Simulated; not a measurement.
# Calculated records

**3-layer In2O2 (AB) in a perpendicular field**

The cell holds 12 atoms: 6 O and 6 In. Cell: a = 3.486 Å, b = 3.486 Å, c = 34.932 Å, α = 90.0°, β = 90.0°, γ = 120.0°. Regions: layer 1: In2O2, 4 atoms (2 O and 2 In); layer 2: In2O2, 4 atoms (2 O and 2 In); layer 3: In2O2, 4 atoms (2 O and 2 In). Vacuum lies along c.

```
method                                                  : plane-wave DFT, PBE-D3(BJ), built-in PAW (and 4 further levels or steps)
program                                                 : unnamed code
settings of one run                                     : cutoff 420 eV, 18×18×1 k-mesh, Fermi-Dirac occupations, smearing width 0.05 eV, 3 layers, stack 3-layer In2O2 (AB), PAW set soft 2
cost                                                    : 11 runs, 33 min in all on 4 threads of Arm Neoverse V1, shared host (the runs of this entry)
notes                                                   : The program’s warnings: xc potential rough in thin density. The field series itself is without spin-orbit coupling.
gap without field                                       : none
work function, upper face                               : 5.72 eV
equivalent conductor thickness, atoms held              : 17.5 Å
largest split over 2k that stays linear in k at 0 V/Å   : 0.101 eV Å
largest split over 2k that stays linear in k at 0.1 V/Å : 0.103 eV Å
```

The induced dipole equals that of a perfect conductor 17.50 Å thick, while the outer atoms lie 16.93 Å apart. There is no gap over 0.03 eV, with or without the field.

[Logs are printed without paths, hosts, clocks, repeated set-up lines and the standing remarks that a program may print on its own settings, such as how far it seeks lower states.]

[Hosts, paths, dates, database ids (printed as entryN), source tags and the programs' standing remarks are cut or masked in the printed files.]

[Maps of the electrostatic potential energy from the program leave out the sawtooth potential of an applied field or a dipole correction, so their vacuum need not be flat; planar profiles and work functions include it.]
